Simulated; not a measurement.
**Quasiparticle gap of Si3H4C3 (hydrogen-terminated (110) film, 3 layers)**

Wanted: the gap of Si3H4C3 (hydrogen-terminated (110) film, 3 layers) with a many-body correction, and the time that it takes.

Method: LDA, then G0W0 on it, plane waves, PAW.

### 1. Starting point

The cell holds 10 atoms: 3 Si, 3 C and 4 H. Its edges and angles: a = 3.083 Å, b = 4.360 Å, c = 34.200 Å, α = 90.0°, β = 90.0°, γ = 90.0°. It derives from SiC. Vacuum lies along c.

The structure was relaxed with LDA (ions only). The runs that relaxed it are not among those shown. The Coulomb interaction is cut off across the vacuum.

The logs state that the PAW files were generated under PBE.

### 2. Bands along the symmetry lines

Levels along a band path and on the mesh show where this functional puts the band edges.

This step: DFT, LDA, plane waves, PAW; PAW set soft_1.

input.yaml

```yaml
crystal:
  lattice:
    - [3.082985566, 0.0, 0.0]
    - [0.0, 4.36, 0.0]
    - [0.0, 0.0, 34.2]
  atoms:
    - { symbol: Si, position: [1.0, 0.0043723488, 0.4558500579] }
    - { symbol: C, position: [1.0, 0.7500028211, 0.5] }
    - { symbol: Si, position: [0.5, 0.5037121265, 0.5] }
    - { symbol: C, position: [0.5, 0.2445739916, 0.4563536953] }
    - { symbol: Si, position: [0.0, 0.0043723488, 0.5441499421] }
    - { symbol: C, position: [0.5, 0.2445739916, 0.5436463047] }
    - { symbol: H, position: [1.0, 0.8080136711, 0.4195746327] }
    - { symbol: H, position: [0.5, 0.3882145997, 0.4296265079] }
    - { symbol: H, position: [1.0, 0.8080136711, 0.5804253673] }
    - { symbol: H, position: [0.5, 0.3882145997, 0.5703734921] }
  periodic: [true, true, false]
kpoints:
  mp_grid: { grid: [6, 4, 1] }
  band_path:
    path: [[0, 0, 0], [0.5, 0, 0], [0.5, 0.5, 0], [0, 0.5, 0], [0, 0, 0]]
    npoints: 10
hamiltonian:
  xc: lda
  pseudopotentials: { kind: paw, paw: { folder: soft_1 }, xc_functional: pbe }
scf:
  occupations: { method: fermi_dirac, width: 0.02 }
  n_extra_bands: 7
output:
  eigenvalues: true
  write_density: true
  write_potential: true
  elf: true
  volumetric_format: npy
```

Launch:

```console
> dft run input.yaml --threads 3 --pin off --max-ram 92160MiB --backend cuda --events-out ev --progress --plain --runs-dir out --devices 1 --max-vram 13GiB
```

Numbers of over 12 decimals in the logs are rounded to 6 here.

What it wrote:

```text
scf.n_extra_bands = 7 over 14 filled bands (N_el = 28.0): the run solves 21 bands
GPUs: using 1 of 1 available (devices: 1).
Engine: dft, x86_64-unknown-linux-gnu
Pseudopotentials: kind: paw
Pseudopotential: Si, paw, valence charge 4, recommended cutoff 420 eV (normal), soft_1/Si.paw
Pseudopotential: C, paw, valence charge 4, recommended cutoff 420 eV (normal), soft_1/C.paw
Pseudopotential: H, paw, valence charge 1, recommended cutoff 420 eV (normal), soft_1/H.paw
Functional definition: SPW92
  exchange = slater_x
  correlation = pw_c
device memory: the entry about to start is reckoned to put 2.5 GiB on a device that reports 50.9 GiB free (of which the cap on the GPU budget leaves the run 13.0 GiB)
GPU FFT provider: cuFFT
GPU libraries: cuBLAS 13.8.2, cuFFT 12.4.0, cuSOLVER 12.3.4
Crystal: 10 atoms, lattice volume = 459.710 Å³
Basis set: ecut = 420 eV, 8967 PW (Γ)
Bands: 21, of which v1, the nominal top of the filled ones, is band 14 counted from 1 (13 counted from 0)
Symmetry: 4 space group operations
Space group: Pmm2 (ITA 25), of the structure as read, at distance tolerance 7.7e-5 Å
k-points: 12 of 24 (time reversal used)
Non-local potential: Si, projectors of the file, l = 0: 2, l = 1: 2, l = 2: 1
Non-local potential: C, projectors of the file, l = 0: 2, l = 1: 2, l = 2: 1
Non-local potential: H, projectors of the file, l = 0: 2, l = 1: 1
PAW form: soft (Blöchl's): semilocal exchange-correlation on the pseudo side does not see the compensation charge
PAW frozen core: Si, regenerated for the run's functional, and the local potential with it (the file was generated under x = pbe(κ = 0.804, μ = 0.219515), c = pbe(β = 0.066725))
PAW frozen core: C, regenerated for the run's functional, and the local potential with it (the file was generated under x = pbe(κ = 0.804, μ = 0.219515), c = pbe(β = 0.066725))
PAW one-centre angular grid: Si, 110 points (default); XC on 64 Gauss nodes
PAW one-centre angular grid: C, 110 points (default); XC on 64 Gauss nodes
PAW one-centre angular grid: H, 110 points (default); XC on 64 Gauss nodes
Initial density: superposition of atomic densities (neutral atoms: chi_scale 0, normalization atom)
Initial wavefunctions: pseudopotential atomic-orbital guess
GPU buffer pool allocated for 172800 grid points (all kernels)
GPU transforms: local potential and band sums: pruned to the plane-wave sphere, on 24×30×240
Functional: x = slater, c = lda
SCF iter   1: F=—  HF=-2626.266568 eV  |F-HF|=—  |Δ(HF+E_count)|=         —  Δρ=6.21e-2  dr2=2.27e1  ethr=3.10e-3  ⟨swp⟩=14.6  Hψ=2646  notcnv=0
preconditioner: auto → Resta (q_TF=auto, 1.711 Å⁻¹)  ε∞=1.5  [insulator: Δε(μ)=4.659 eV  Ē_g=12.821 eV  σ=0.020 eV  W_gap=1.00  n_scr=40 (ndim 8)  ℏωp=9.2 eV  f_vac=0.743  D(μ)=0.00/eV (n_scr^D=0)  ε∞_Penn≈1.5  vacuum switching on, ρ_ref=1.2e-2 e/Å³]
SCF iter   2: F=—  HF=-2619.323388 eV  |F-HF|=—  |Δ(HF+E_count)|=    6.94e0  Δρ=2.24e-2  dr2=1.59e0  ethr=3.10e-3  ⟨swp⟩=6.4  Hψ=996  notcnv=0  defer=24
SCF iter   3: F=—  HF=-2618.893334 eV  |F-HF|=—  |Δ(HF+E_count)|=   4.30e-1  Δρ=8.85e-3  dr2=2.75e-1  ethr=3.10e-3  ⟨swp⟩=3.8  Hψ=628  notcnv=0  defer=24
SCF iter   4: F=—  HF=-2618.831724 eV  |F-HF|=—  |Δ(HF+E_count)|=   6.16e-2  Δρ=3.41e-3  dr2=8.48e-2  ethr=9.81e-4  ⟨swp⟩=5.5  Hψ=924  notcnv=0  defer=24
SCF iter   5: F=—  HF=-2618.809852 eV  |F-HF|=—  |Δ(HF+E_count)|=   2.19e-2  Δρ=5.96e-4  dr2=2.90e-3  ethr=3.03e-4  ⟨swp⟩=3.5  Hψ=476  notcnv=0  defer=24
SCF iter   6: F=—  HF=-2618.809607 eV  |F-HF|=—  |Δ(HF+E_count)|=   2.46e-4  Δρ=2.24e-4  dr2=2.24e-4  ethr=1.03e-5  ⟨swp⟩=3.9  Hψ=727  notcnv=0  defer=24
SCF iter   7: F=—  HF=-2618.809575 eV  |F-HF|=—  |Δ(HF+E_count)|=   3.16e-5  Δρ=5.65e-5  dr2=3.12e-5  ethr=8.01e-7  ⟨swp⟩=2.9  Hψ=502  notcnv=0  defer=24
SCF iter   8: F=—  HF=-2618.809571 eV  |F-HF|=—  |Δ(HF+E_count)|=   3.86e-6  Δρ=1.42e-5  dr2=1.31e-6  ethr=1.12e-7  ⟨swp⟩=2.8  Hψ=442  notcnv=0  defer=24
SCF iter   9: F=—  HF=-2618.809571 eV  |F-HF|=—  |Δ(HF+E_count)|=   2.56e-7  Δρ=5.22e-6  dr2=3.00e-7  ethr=4.68e-9  ⟨swp⟩=2.3  Hψ=436  notcnv=0  defer=24
SCF iter  10: F=-2618.809571 eV  HF=-2618.809571 eV  |F-HF|=6.34e-10  |Δ(HF+E_count)|=   6.48e-8  Δρ=5.40e-7  dr2=1.50e-9  ethr=3.57e-10  ⟨swp⟩=20.6  Hψ=2140  notcnv=0
SCF 1 converged in 10 iterations: F = -2618.809571 eV  dr2 = 1.50e-9
  greatest PAW one-centre occupation: 0.644 electrons in one spin orbital (limit 2), on the C atom at site 5 (counted from 0), in its partial waves of l = 0
device memory: the entry about to start is reckoned to put 3.2 GiB on a device that reports 52.8 GiB free (of which the cap on the GPU budget leaves the run 13.0 GiB)
NSCF: frozen V_eff on 41 k-points
WARN: The output density's exchange-correlation potential varies sharply where the density is thin. Do not read a vacuum level from v_tot or v_xc, or from such a field of the output density. On a cell that repeats whose density bears no net charge and no dipole along the vacuum's axis use v_es (v_loc + v_h of the components); under efield.dipole_correction with no amplitude use v_es + v_field, which holds any externa [...]
SCF converged after 10 iterations
Free energy (F): -2618.809571 eV
Harris-Foulkes:  -2618.809571 eV  (|F-HF|=6.34e-10)
Internal energy: -2618.809571 eV  (E = F + TS)
E sigma→0 (E₀):  -2618.809571 eV
Fermi energy:    -4.156046 eV
--- Per-component energies (eV) ---
  E_band       = -307.272674
  E_kinetic    = 452.036354
  E_local      = -36026.514517  (includes V_loc(G=0)·N_el)
  E_nonlocal   = 145.309757
  E_hartree    = 17763.252291
  E_xc         = -347.668288
  E_vxc        = -369.169799  (∫ρ·V_xc dr)
  E_paw        = -1735.415930  (= ΣΔE_a)
  E_vpaw       = -35.434359  (= ΣTr[D̂ρ^β])
  E_aug_tail   = -0.003816  (compensation charges beyond the density's cutoff)
  E_ewald      = 17129.753088
  E_core_change = 0.441490  (= ΣΔE_core)
  E_smearing   = -0.000000  (= −TS)
  E_closure    = 0.000000  (closes the sum)
  Σ components = -2618.809571   (vs F -2618.809571, Δ=0.00e0)
--- Band table (eV; the first three rows and the last of 12) ---
  k-point 0: bands = [... 10 lower, -6.4824, -6.4659, -6.1934, -5.4700, -2.6522, -1.1631 (-1.1631°), -0.7877 (-0.7878°), -0.0015 (-0.0039°?), ... 3 higher]
  k-point 1: bands = [... 10 lower, -6.6155, -6.4190, -6.1630, -5.9294, -2.0854, -0.7885 (-0.7885°), -0.4455 (-0.4455°), 0.1506 (0.1505°), ... 3 higher]
  k-point 2: bands = [... 10 lower, -6.9243, -6.7940, -6.3707, -6.2499, -0.9511, -0.4151, -0.2890, 0.1839 (0.1839°), ... 3 higher]
  k-point 11: bands = [... 10 lower, -7.8848, -7.5180, -7.2597, -7.0504, -0.5171, 0.0970, 0.3635, 0.3907, ... 3 higher]
  ° read free of the cell's end (the report's vacuum.weakly_bound_levels)
  °? not known for the slab's own: over its row's bound_up_to_ev there, or no deeper under its free states than its continued_xc_part_ev in size
```

Run time: 15 s. Hardware: 1 × NVIDIA H100 80GB HBM3 (shared by 6 runs) with 3 threads of AMD EPYC 7R13 (Zen 3), shared host; peak memory 0.99 GiB; 15 s of CPU time.

The column dr2 measures how far the density is from self-consistency, as an energy; F and HF (Harris–Foulkes) agree once it is small.

This step gave:

- filled bands: 14
- gap: 2.628 eV
- valence top at: Γ
- conduction bottom at: X
- least direct gap: 2.818 eV
- cell height: 34.2 Å
- thickness between outer atoms: 5.501 Å
- ionisation potential (top face): 5.470 eV
- electron affinity (top face): 2.842 eV

Over mesh and path the gap is 2.628 eV, from k = Γ to k = (0.500, 0.000, 0.000). The least direct gap found is 2.818 eV, at k = Γ. The program's warnings for this run: xc potential rough in thin density.

Electronic bands along the path, in eV, zero at the top of the highest nominally filled band:

| point | band 11 | band 12 | band 13 | band 14 | band 15 | band 16 | band 17 | band 18 |
| --- | --- | --- | --- | --- | --- | --- | --- | --- |
| Γ | -1.01 | -1.00 | -0.72 | 0.00 | 2.82 | 4.31 | 4.68 | 5.47 |
| halfway | -2.80 | -2.10 | -1.53 | -0.88 | 4.01 | 4.56 | 4.75 | 5.51 |
| X | -3.05 | -2.72 | -2.23 | -1.83 | 2.63 | 3.77 | 5.08 | 5.38 |
| halfway | -2.43 | -2.38 | -2.07 | -1.69 | 3.89 | 4.00 | 4.62 | 6.48 |
| S | -2.41 | -2.05 | -1.79 | -1.58 | 4.95 | 5.57 | 5.83 | 5.86 |
| halfway | -2.06 | -1.65 | -1.35 | -1.17 | 5.14 | 5.84 | 5.88 | 6.17 |
| Y | -1.45 | -1.32 | -0.90 | -0.78 | 4.52 | 5.05 | 5.18 | 5.65 |
| halfway | -1.15 | -0.95 | -0.69 | -0.46 | 3.38 | 4.68 | 5.02 | 5.62 |
| Γ | -1.01 | -1.00 | -0.72 | 0.00 | 2.82 | 4.31 | 4.68 | 5.47 |

Valence density in the cb plane at fractional x = 0.000, with atoms of Si and C and H within 0.2 Å of it. It is the smooth field of the valence electrons, not physical close to the nuclei.

Ten steps, logarithmic in the rise over the least value, from '0' (0.0 e/Å³) to '9' (1.7 e/Å³), each cell a mean:
```
00000000000000000246787567888876578764200000
00000000000000000257997678999987678985210000
00000000000000000247886667999986567874200000
00000000000000000134554456899865445543100000
00000000000000000012332235688753223321000000
00000000000000000001122234566543222110000000
00000000000000000001123334444443332110000000
00000000000000000001234554433445543210000000
00000000000000000001345665433456654310000000
00000000000000000012456666544566665431000000
00000000000000000124566556666665466642100000
```
Columns run along c (16.0 Å, from fractional 0.21 to 0.68 of the cell), rows up along b (4.4 Å). Atoms in or near the plane, at fractional coordinates: Si at (0.46, 0.00), C at (0.50, 0.75), Si at (0.54, 0.00), H at (0.42, 0.81), H at (0.58, 0.81).

Electrostatic potential energy in the cb plane at fractional x = 0.000, with atoms of Si and C and H within 0.2 Å of it. With pseudopotentials it is smooth inside the atoms' cores, unlike the true potential.

Values in eV, 6 rows by 16 columns, each cell a mean:
```
  0   0   0   0   0   0  -1 -18 -31 -23 -21 -31 -24  -7   0   0
  0   0   0   0   0   0  -1 -15  -6 -20 -33  -7 -11  -7   0   0
  0   0   0   0   0   0   0  -1  -1  -5 -10  -1  -1   0   0   0
  0   0   0   0   0   0   0  -1  -1  -2  -3  -2  -1   0   0   0
  0   0   0   0   0   0   0  -3 -14  -7  -4 -14  -7  -1   0   0
  0   0   0   0   0   0   0  -8 -30 -22  -9 -30 -22  -1   0   0
```
Columns run along c (16.0 Å, from fractional 0.21 to 0.68 of the cell; values clipped at the 3rd and 97th percentile), rows up along b (4.4 Å). Atoms in or near the plane, at fractional coordinates: Si at (0.46, 0.00), C at (0.50, 0.75), Si at (0.54, 0.00), H at (0.42, 0.81), H at (0.58, 0.81).

(Continued in part 2 of 2.)

[Paths, hosts, dates, memory and timing lines, banners, echoed tables and standing remarks are left out of the program output.]

[Logs are printed without paths, hosts, clocks, repeated set-up lines and the standing remarks that a program may print on its own settings, such as how far it seeks lower states.]

[Runs of the session that timed out or met a known fault of the program may be left out.]

[Cells called generated may have been cut or substituted from an entry of the Crystallography Open Database or the Materials Project.]

[Hosts, paths, dates, database ids (printed as entryN), source tags and the programs' standing remarks are cut or masked in the printed files.]
